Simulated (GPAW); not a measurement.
# Near-edge structure at the F K edge of CsSrF3 (Pm-3m), part 2 of 3

What does one-electron theory with a core hole give for the F K edge of CsSrF3 (Pm-3m)?

GPAW 26.7.0; X-ray absorption from dipole matrix elements to empty bands, plane-wave PAW LDA.

So far. Step 2 (Ground state of the crystal): The mesh shows a gap of 6.05 eV, so the hole is first treated in a charged cell, without the excited electron. Step 3 (Spectrum without a core hole, F atom 3): Main maxima below 24 eV (height): 3.0 eV (3.01), 4.2 eV (1.63), 7.6 eV (1.90), 11.3 eV (1.07) and 22.7 eV (1.28). A K edge sees empty p states on the absorber.

### Step 5. Spectrum with FCH, F atom 3

The holes are 6.7 Å apart. In GPAW the data set carries the hole's charge, so charge=0 means a charged cell and charge=-1 a neutral one. The excited electron is left out and a uniform background balances the charge. After the field has converged, empty bands are computed with the density fixed and the dipole matrix elements are summed.

xas.py reads:

```python
import numpy as np
from ase import Atoms
from ase.parallel import parprint, paropen
from gpaw import GPAW, PW, FermiDirac, Mixer, MixerDif, setup_paths
from gpaw.test import gen
setup_paths.insert(0, '.')
gen('F', name='fch1s', xcname='LDA', corehole=(1, 0, 1), write_xml=True)
from gpaw.mpi import world
world.barrier()

atoms = Atoms('Cs2Sr2F6',
    cell=[[4.76324701, 0, 4.76324701],
     [0, 4.76324701, 4.76324701],
     [-4.76324701, 0, 4.76324701]],
    scaled_positions=[[0, 0, 0],
     [0.5, 0, 0.5],
     [0.25, 0.5, 0.75],
     [0.75, 0.5, 0.25],
     [0, 0.5, 0.5],
     [0.5, 0.5, 0],
     [0.5, 0, 0],
     [0, 0, 0.5],
     [0, 0.5, 0],
     [0.5, 0.5, 0.5]],
    pbc=True)
atoms.calc = calc = GPAW(legacy_gpaw=True, mode=PW(500), xc='LDA', setups={4: 'fch1s'},
    kpts={'size': (4, 4, 4), 'gamma': True}, occupations=FermiDirac(0.02),
    charge=0, mixer=Mixer(0.1, 5, 50), maxiter=150,
    convergence={'density': 0.0001}, txt='scf.txt')
energy = atoms.get_potential_energy() + calc.get_reference_energy()
ef = calc.get_fermi_level()
out = dict(energy=energy, fermi=ef, forces=atoms.get_forces().tolist())
parprint(f'all-electron energy {energy:.4f} eV, Fermi level {ef:.4f} eV')
ev = np.array([[calc.get_eigenvalues(k, s) for k in range(len(calc.get_ibz_k_points()))] for s in range(calc.get_number_of_spins())])
out['homo'], out['lumo'], out['counts'] = ev[ev < ef].max(), ev[ev > ef].min(), sorted(set((ev < ef).sum((0, 2)).tolist()))
out['filled'] = (ev[:, 0] < ef).sum(1).tolist()

from ase.units import Ha
from gpaw.xas import dipole_matrix_elements
nb = int(calc.get_number_of_electrons() / 2) + 131
top, nb = nb, nb + 8 + nb // 12
nscf = calc.fixed_density(kpts={'size': (4, 4, 4), 'gamma': True}, nbands=nb,
    convergence={'bands': top, 'eigenstates': 1e-5}, maxiter=60, txt='nscf.txt')
cell = atoms.cell.array
ops = [cell.T @ U.T @ np.linalg.inv(cell.T) for U in nscf.wfs.kd.symmetry.op_scc]
filled = [40]  # bands filled in the ground state, by spin
E = np.arange(-6, 34, 0.1)
fwhm = np.interp(E, [4, 25], [0.9, 3.5])
Y, X, zero, highest = 0, 0, 1e9, 1e9
for spin in range(nscf.get_number_of_spins()):
    wfs = nscf.wfs
    A = dipole_matrix_elements(wfs.setups[4])
    eps = np.zeros((wfs.kd.nibzkpts, nb))
    d = np.zeros((3, A.shape[1], wfs.kd.nibzkpts, nb), complex)
    for kpt in wfs.kpt_u:
        if kpt.s == spin and 4 in kpt.P_ani:
            eps[kpt.k] = kpt.eps_n * Ha
            d[:, :, kpt.k] = (kpt.weight * wfs.nspins / 2) ** 0.5 * np.inner(A, kpt.P_ani[4])
    world.sum(eps)
    world.sum(d)
    T = np.einsum('amkn,bmkn->abkn', d, d.conj()).real
    T = sum(np.einsum('ai,ijkn,bj->abkn', R, T, R) for R in ops) / len(ops)
    empty = np.ones_like(eps, bool) & (np.arange(nb) >= filled[spin])
    zero, highest = min(zero, eps[empty].min()), min(highest, eps[:, top - 1].min())
    lines = [(eps, T, empty)] if spin == 0 else lines + [(eps, T, empty)]
for eps, T, empty in lines:
    f = np.einsum('aakn->akn', T).reshape(3, -1)
    x = eps.ravel() - zero
    w = np.interp(x, E, fwhm) / 2.35482
    g = np.exp(-0.5 * ((E[:, None] - x) / w) ** 2) / (w * (2 * np.pi) ** 0.5)
    Y = Y + (f * empty.ravel()) @ g.T
    X = X + (f * ~empty.ravel()) @ g.T
out.update(E=E.round(2).tolist(), xas=Y.tolist(), xes=X.tolist(), zero=zero, valid=highest - zero, nk=len(eps), nb=nb)
for i in range(0, len(E), 10):
    parprint(f'{E[i]:7.2f}', *(f'{v:10.3e}' for v in Y[:, i]))
import json
with paropen('out.json', 'w') as f:
    json.dump(out, f)
```

Run with:

```console
> OMP_NUM_THREADS=1 mpirun -n 4 gpaw python xas.py
```

Numbers of over 12 decimals in the logs are rounded to 6 here.

The program printed:

```text
Input parameters:
  convergence: {density: 0.0001}
  kpts: {gamma: True,
         size: (4, 4, 4)}
  maxiter: 150
  mixer: {backend: pulay,
          beta: 0.1,
          method: separate,
          nmaxold: 5,
          weight: 50}
  mode: {ecut: 500.0,
         name: pw}
  occupations: {fixmagmom: False,
                name: fermi-dirac,
                width: 0.02}
  setups: {4: fch1s}

Initialize ...

[... PAW data sets ...]

Reference energy: -611552.432518  # eV

Spin-paired calculation

[... convergence settings ...]
Symmetries present (total): 8
  [... symmetry matrices ...]

64 k-points: 4 x 4 x 4 Monkhorst-Pack grid + [1/8,1/8,1/8]
18 k-points in the irreducible part of the Brillouin zone
       k-points in crystal coordinates                weights
   0:     0.00000000    0.00000000    0.00000000          1/64
   1:     0.25000000   -0.25000000   -0.25000000          2/64
   2:     0.25000000   -0.25000000    0.25000000          2/64
   3:     0.25000000    0.00000000   -0.25000000          4/64
   4:     0.25000000    0.00000000    0.00000000          4/64
   5:     0.25000000    0.25000000   -0.25000000          2/64
   6:     0.25000000    0.25000000    0.00000000          4/64
   7:     0.25000000    0.25000000    0.25000000          2/64
   8:     0.50000000    0.00000000    0.00000000          2/64
   9:     0.50000000    0.00000000    0.25000000          8/64
          ...
  17:     0.50000000    0.50000000    0.50000000          1/64

Wave functions: Plane wave expansion
  Cutoff energy: 500.000 eV
  Number of coefficients (min, max): 5457, 5577
  Pulay-stress correction: 0.000000 eV/Ang^3 (de/decut=0.000000)
  Using FFTW library
  Wavefunction extrapolation:
    Improved wavefunction reuse through dual PAW basis

Occupation numbers: Fermi-Dirac:
  width: 0.0200  # eV

Eigensolver
   Davidson(niter=2)

Densities:
  Coarse grid: 35*35*35 grid
  Fine grid: 70*70*70 grid
  Total Charge: 1.000000

Density mixing:
  Method: separate
  Backend: pulay
  Linear mixing parameter: 0.1
  old densities: 5
  Width of damping distribution: 1.1
  Damping of long wavelength oscillations: 50

[... Hamiltonian set-up ...]
Number of atoms: 10
Number of atomic orbitals: 44
Number of bands in calculation: 44
Number of valence electrons: 80
Bands to converge: occupied

... initialized

Initializing position-dependent things.

Density initialized from atomic densities
Creating initial wave functions:
  44 bands from LCAO basis set

         Sr    F     Sr

         F           F
             Cs

               F
       F           F

             Cs

Atomic positions and initial magnetic moments

Positions:
   0 Cs     0.000000    0.000000    0.000000    ( 0.0000,  0.0000,  0.0000)
   1 Cs     0.000000    0.000000    4.763247    ( 0.0000,  0.0000,  0.0000)
   2 Sr    -2.381624    2.381624    7.144871    ( 0.0000,  0.0000,  0.0000)
   3 Sr     2.381624    2.381624    7.144871    ( 0.0000,  0.0000,  0.0000)
   4 F     -2.381624    2.381624    4.763247    ( 0.0000,  0.0000,  0.0000)
   5 F      2.381624    2.381624    4.763247    ( 0.0000,  0.0000,  0.0000)
   6 F      2.381624    0.000000    2.381624    ( 0.0000,  0.0000,  0.0000)
   7 F     -2.381624    0.000000    2.381624    ( 0.0000,  0.0000,  0.0000)
   8 F      0.000000    2.381624    2.381624    ( 0.0000,  0.0000,  0.0000)
   9 F      0.000000    2.381624    7.144871    ( 0.0000,  0.0000,  0.0000)

Unit cell:
           periodic     x           y           z      points  spacing
  1. axis:    yes    4.763247    0.000000    4.763247    35     0.1571
  2. axis:    yes    0.000000    4.763247    4.763247    35     0.1361
  3. axis:    yes   -4.763247    0.000000    4.763247    35     0.1571

  Lengths:   6.736249   6.736249   6.736249
  Angles:   60.000000  90.000000  60.000000

Effective grid spacing dv^(1/3) = 0.1715

iter:   1   -82.043029
iter:   2   -78.582112   -1.00  -1.11
iter:   3   -74.032699   -0.39  -1.20
iter:   4   -73.561673   -1.43  -1.41
iter:   5   -73.535140   -1.35  -1.60
iter:   6   -73.404946   -1.92  -1.92
iter:   7   -73.380377   -1.86  -2.17
iter:   8   -73.364356   -2.32  -2.40
iter:   9   -73.358112c  -3.61  -2.68
iter:  10   -73.358054c  -3.94  -3.10
iter:  11   -73.358059c  -5.57  -3.22
iter:  12   -73.358142c  -5.18  -3.30
iter:  13   -73.358046c  -5.59  -3.43
iter:  14   -73.357975c  -5.28  -3.56
iter:  15   -73.357968c  -5.97  -3.76
iter:  16   -73.357960c  -6.56  -3.87
iter:  17   -73.357960c  -7.46c -3.93
iter:  18   -73.357961c  -6.91  -3.98
iter:  19   -73.357961c  -6.44  -4.59c
iter:  20   -73.357961c  -8.09c -4.68c

Converged after 20 iterations.

Dipole moment: (-0.000000, 0.000000, 0.000000) |e|*Ang

Energy contributions relative to reference atoms: (reference = -611552.432518)

Kinetic:        +37.310539
Potential:      -54.025194
External:        +0.000000
XC:             -57.291141
Entropy (-ST):   -0.000000
Local:           +0.647834
SIC:             +0.000000
--------------------------
Free energy:    -73.357961
Extrapolated:   -73.357961

Showing only first 2 kpts
 Kpt  Band  Eigenvalues  Occupancy
  0    38      0.76380    2.00000
  0    39      0.76390    2.00000
  0    40      6.08251    0.00000
  0    41      9.98882    0.00000

  1    38      0.58811    2.00000
  1    39      0.69039    2.00000
  1    40      7.34941    0.00000
[...]
Fermi level: 2.38613

Gap: 5.319 eV
Transition (v -> c):
  (s=0, k=0, n=39, [0.00, 0.00, 0.00]) -> (s=0, k=0, n=40, [0.00, 0.00, 0.00])
No difference between direct/indirect transitions

Forces in eV/Ang:
  0 Cs    0.00000    0.00000   -0.00000
  1 Cs    0.00000    0.00000   -0.00000
  2 Sr    0.00000   -0.00000    2.29159
  3 Sr    0.00000    0.00000   -2.29159
  4 F     0.00000    0.00000    0.00000
  5 F     0.00000    0.00000    0.00000
  6 F    -0.00000    0.00000    0.00000
  7 F     0.00000    0.00000    0.00000
  8 F     0.00000   -0.00000    0.00000
  9 F    -0.00000    0.00000    0.00000
Scalar-relativistic atomic LDA calculation for F (Fluorine, Z=9)
Core hole in 1s state (1s occupation: 1.0)
300 radial gridpoints.
|------------------------------------------------|
|------------------------------------------------|
[... the atom generator's iteration count ...]

Energy contributions:
-------------------------
Kinetic:      +73.074518
XC:            -7.529720
Potential:   -138.883139
-------------------------
Total:        -73.338341

state      eigenvalue         ekin         rmax
-----------------------------------------------
1s^1.0 :   -27.508849    38.870947        0.112
2s^2.0 :    -1.877741     5.094802        0.712
2p^5.0 :    -1.212468     4.802793        0.605
-----------------------------------------------
(units: Bohr and Hartree)

Generating PAW setup
Kinetic energy of the core from tauc = 38.910803
Cutoffs:
rc(s)=1.200
rc(p)=1.200
rc(d)=1.200
rc(vbar)=1.080
rc(comp)=1.200
rc(nct)=1.200

Kinetic energy of the core states: 38.870947
Charge: 1.0
Core electrons: 1.0
Valence electrons: 7.0
Pseudo-core charge: 0.000102
Shape function alpha=6.944
Pseudo-electron charge 5.398325
state    eigenvalue         norm
--------------------------------
2s(2) :    -1.877741     1.039630
*s    :    -0.877741
2p(5) :    -1.212468     0.663793
*p    :    -0.212468
*d    :     0.000000
--------------------------------

Diagonalizing with gridspacing h=0.050

state   all-electron     PAW
-------------------------------
2s:      -1.877741    -1.879888
2p:      -1.212468    -1.215269
*d:                   -0.058611
*f:                   -0.013370
-------------------------------
all-electron energy -611625.7905 eV, Fermi level 2.3861 eV
[...]
31.00  2.167e-05  2.167e-05  1.618e-05
  32.00  2.479e-05  2.479e-05  2.128e-05
  33.00  2.718e-05  2.718e-05  2.758e-05
```

Run time: 2.7 min. Hardware: 4 MPI ranks of Arm Neoverse V2, shared host; peak memory 0.45 GiB.

The F K spectrum, F atom 3, full core hole (charged cell) (energy from the lowest empty level; intensity scaled to a mean of 1 over the first 20 eV):

```csv
E (eV),intensity
-2.00,0.00
-1.25,0.00
-0.50,0.00
0.25,0.05
1.00,0.42
1.75,1.50
2.50,2.26
3.25,1.55
4.00,0.97
4.75,0.68
5.50,1.05
6.25,1.83
7.00,1.62
7.75,0.94
8.50,0.63
9.25,0.55
10.00,0.65
10.75,0.84
11.50,0.86
12.25,0.71
13.00,0.62
13.75,0.65
14.50,0.72
15.25,0.83
16.00,0.99
16.75,1.08
17.50,1.11
18.25,1.16
19.00,1.24
19.75,1.31
20.50,1.37
21.25,1.42
22.00,1.44
22.75,1.40
23.50,1.34
24.25,1.26
25.00,1.16
25.75,1.06
26.50,0.94
27.25,0.82
28.00,0.71
28.75,0.62
29.50,0.57
30.25,0.58
31.00,0.63
31.75,0.72
```

Main maxima below 24 eV (height): 2.5 eV (2.26), 6.5 eV (1.91), 11.2 eV (0.88) and 21.9 eV (1.44). 

The hole costs E(hole) − E(ground) = 683.37 eV, and the lowest empty level of the hole cell on the spectrum's mesh lies at 6.08 eV, which puts the zero at 689.45 eV. One term is added: -9.89 eV, since the hole is spin-paired here and a spin-polarised one costs that much less in the free atom (computed apart). The photon energy is then 679.56 eV. The functional and the charged cell's background leave an error in such absolute values: in the free atom LDA prices this hole 4.7 eV below PBE (computed apart), and PBE is itself good to a few eV.

### Step 6. Cell without a hole, the energy reference

The cell changes for the next run, so it gets a reference energy of its own.

scf.py reads:

```python
import numpy as np
from ase import Atoms
from ase.parallel import parprint, paropen
from gpaw import GPAW, PW, FermiDirac, Mixer, MixerDif, setup_paths
from gpaw.test import gen
setup_paths.insert(0, '.')
gen('F', name='nch1s', xcname='LDA', corehole=(1, 0, 0), write_xml=True)
from gpaw.mpi import world
world.barrier()

atoms = Atoms('CsSrF3',
    cell=[[4.76324701, 0, 0],
     [0, 4.76324701, 0],
     [0, 0, 4.76324701]],
    scaled_positions=[[0, 0, 0],
     [0.5, 0.5, 0.5],
     [0.5, 0.5, 0],
     [0.5, 0, 0.5],
     [0, 0.5, 0.5]],
    pbc=True)
atoms.calc = calc = GPAW(legacy_gpaw=True, mode=PW(500), xc='LDA', setups={2: 'nch1s'},
    kpts={'size': (4, 4, 4), 'gamma': True}, occupations=FermiDirac(0.02),
    charge=0, mixer=Mixer(0.1, 5, 50), maxiter=150,
    convergence={'density': 0.0001}, txt='scf.txt')
energy = atoms.get_potential_energy() + calc.get_reference_energy()
ef = calc.get_fermi_level()
out = dict(energy=energy, fermi=ef, forces=atoms.get_forces().tolist())
parprint(f'all-electron energy {energy:.4f} eV, Fermi level {ef:.4f} eV')
ev = np.array([[calc.get_eigenvalues(k, s) for k in range(len(calc.get_ibz_k_points()))] for s in range(calc.get_number_of_spins())])
out['homo'], out['lumo'], out['counts'] = ev[ev < ef].max(), ev[ev > ef].min(), sorted(set((ev < ef).sum((0, 2)).tolist()))
out['filled'] = (ev[:, 0] < ef).sum(1).tolist()
import json
with paropen('out.json', 'w') as f:
    json.dump(out, f)
```

Run with:

```console
> OMP_NUM_THREADS=1 mpirun -n 4 gpaw python scf.py
```

The program printed:

```text
Input parameters:
  convergence: {density: 0.0001}
  kpts: {gamma: True,
         size: (4, 4, 4)}
  maxiter: 150
  mixer: {backend: pulay,
          beta: 0.1,
          method: separate,
          nmaxold: 5,
          weight: 50}
  mode: {ecut: 500.0,
         name: pw}
  occupations: {fixmagmom: False,
                name: fermi-dirac,
                width: 0.02}
  setups: {2: nch1s}

Initialize ...

[...]
2s(2) :    -1.089490     1.062936
*s    :    -0.089490
2p(5) :    -0.415007     0.777410
*p    :     0.584993
*d    :     0.000000
--------------------------------

Diagonalizing with gridspacing h=0.050

state   all-electron     PAW
-------------------------------
2s:      -1.089490    -1.091166
2p:      -0.415007    -0.417133
*d:                    0.051257
*f:                    0.077758
-------------------------------
all-electron energy -306154.5818 eV, Fermi level 2.2033 eV
[key lines of the parts left out:]
Converged after 15 iterations.
Dipole moment: (0.000000, 0.000000, 0.000000) |e|*Ang
Free energy:    -26.705106
Fermi level: 2.20325
```

Wall time 6.2 s (4 MPI ranks); peak memory 0.2 GiB.

Reference energy: -306154.582 eV with the cores included.

### Step 7. Spectrum with FCH, F atom 3

A smaller cell brings the holes closer; here they are 4.8 Å apart.

Changed against the first core-hole run: supercell atoms from 10 to 5.

xas.py: that of step 5 with these lines changed.

```diff
@@ -10,18 +10,13 @@
 
-atoms = Atoms('Cs2Sr2F6',
-    cell=[[4.76324701, 0, 4.76324701],
-     [0, 4.76324701, 4.76324701],
-     [-4.76324701, 0, 4.76324701]],
+atoms = Atoms('CsSrF3',
+    cell=[[4.76324701, 0, 0],
+     [0, 4.76324701, 0],
+     [0, 0, 4.76324701]],
     scaled_positions=[[0, 0, 0],
+     [0.5, 0.5, 0.5],
+     [0.5, 0.5, 0],
      [0.5, 0, 0.5],
-     [0.25, 0.5, 0.75],
-     [0.75, 0.5, 0.25],
-     [0, 0.5, 0.5],
-     [0.5, 0.5, 0],
-     [0.5, 0, 0],
-     [0, 0, 0.5],
-     [0, 0.5, 0],
-     [0.5, 0.5, 0.5]],
+     [0, 0.5, 0.5]],
     pbc=True)
-atoms.calc = calc = GPAW(legacy_gpaw=True, mode=PW(500), xc='LDA', setups={4: 'fch1s'},
+atoms.calc = calc = GPAW(legacy_gpaw=True, mode=PW(500), xc='LDA', setups={2: 'fch1s'},
     kpts={'size': (4, 4, 4), 'gamma': True}, occupations=FermiDirac(0.02),
@@ -39,3 +34,3 @@
 from gpaw.xas import dipole_matrix_elements
-nb = int(calc.get_number_of_electrons() / 2) + 131
+nb = int(calc.get_number_of_electrons() / 2) + 67
 top, nb = nb, nb + 8 + nb // 12
@@ -45,3 +40,3 @@
 ops = [cell.T @ U.T @ np.linalg.inv(cell.T) for U in nscf.wfs.kd.symmetry.op_scc]
-filled = [40]  # bands filled in the ground state, by spin
+filled = [20]  # bands filled in the ground state, by spin
 E = np.arange(-6, 34, 0.1)
@@ -51,3 +46,3 @@
     wfs = nscf.wfs
-    A = dipole_matrix_elements(wfs.setups[4])
+    A = dipole_matrix_elements(wfs.setups[2])
     eps = np.zeros((wfs.kd.nibzkpts, nb))
@@ -55,5 +50,5 @@
     for kpt in wfs.kpt_u:
-        if kpt.s == spin and 4 in kpt.P_ani:
+        if kpt.s == spin and 2 in kpt.P_ani:
             eps[kpt.k] = kpt.eps_n * Ha
-            d[:, :, kpt.k] = (kpt.weight * wfs.nspins / 2) ** 0.5 * np.inner(A, kpt.P_ani[4])
+            d[:, :, kpt.k] = (kpt.weight * wfs.nspins / 2) ** 0.5 * np.inner(A, kpt.P_ani[2])
     world.sum(eps)
```

Run with:

```console
> OMP_NUM_THREADS=1 mpirun -n 4 gpaw python xas.py
```

The program printed:

```text
Input parameters:
  convergence: {density: 0.0001}
  kpts: {gamma: True,
         size: (4, 4, 4)}
  maxiter: 150
  mixer: {backend: pulay,
          beta: 0.1,
          method: separate,
          nmaxold: 5,
          weight: 50}
  mode: {ecut: 500.0,
         name: pw}
  occupations: {fixmagmom: False,
                name: fermi-dirac,
                width: 0.02}
  setups: {2: fch1s}

Initialize ...

[...]
*p    :    -0.212468
*d    :     0.000000
--------------------------------

Diagonalizing with gridspacing h=0.050

state   all-electron     PAW
-------------------------------
2s:      -1.877741    -1.879888
2p:      -1.212468    -1.215269
*d:                   -0.058611
*f:                   -0.013370
-------------------------------
all-electron energy -305471.5098 eV, Fermi level 2.8471 eV
[...]
32.00  2.749e-05  2.749e-05  3.186e-05
  33.00  2.873e-05  2.873e-05  3.733e-05
[key lines of the parts left out:]
Converged after 21 iterations.
Dipole moment: (0.000000, 0.000000, 0.000000) |e|*Ang
Free energy:    -46.953938
Fermi level: 2.84706
```

Run time: 24 s. Hardware: 4 MPI ranks; peak memory 0.25 GiB.

```csv
E (eV),first run,this run
-2.0,0.00,0.00
-1.0,0.00,0.00
0.0,0.02,0.01
1.0,0.42,0.20
2.0,1.86,1.50
3.0,1.90,2.03
4.0,0.97,0.87
5.0,0.70,1.09
6.0,1.63,2.16
7.0,1.62,0.73
8.0,0.80,0.55
9.0,0.56,0.74
10.0,0.65,0.68
11.0,0.88,0.82
12.0,0.76,0.78
13.0,0.62,0.67
14.0,0.67,0.73
15.0,0.79,0.76
16.0,0.99,0.88
17.0,1.10,1.10
18.0,1.14,1.36
19.0,1.24,1.54
20.0,1.33,1.51
21.0,1.41,1.32
22.0,1.44,1.16
23.0,1.38,1.08
24.0,1.28,1.08
25.0,1.16,1.09
26.0,1.02,1.04
27.0,0.86,0.91
28.0,0.71,0.75
29.0,0.60,0.65
30.0,0.57,0.65
31.0,0.63,0.77
```

Against the first run the r.m.s. difference is 25 %. The highest intensity below 16 eV goes from 2.5 eV (2.26) to 2.6 eV (2.34).

The photon energy of the zero moves by -0.21 eV.

(Part 2 of 3 ends here.)

[Banner, clock and machine lines of the logs are left out without a mark of their own.]

[Logs are printed without paths, hosts, clocks, repeated set-up lines and the standing remarks that a program may print on its own settings, such as how far it seeks lower states.]

[Hosts, paths, dates, database ids (printed as entryN), source tags and the programs' standing remarks are cut or masked in the printed files.]

[Lists of maxima count a maximum above −3 eV only where it reaches 4 % of the highest in the window and stands out from its surroundings by 2 % of it (1.5 % where it reaches 55 %); shoulders and weaker maxima are passed over, and of the rest the first, up to two pre-edge ones and the few strongest are named.]
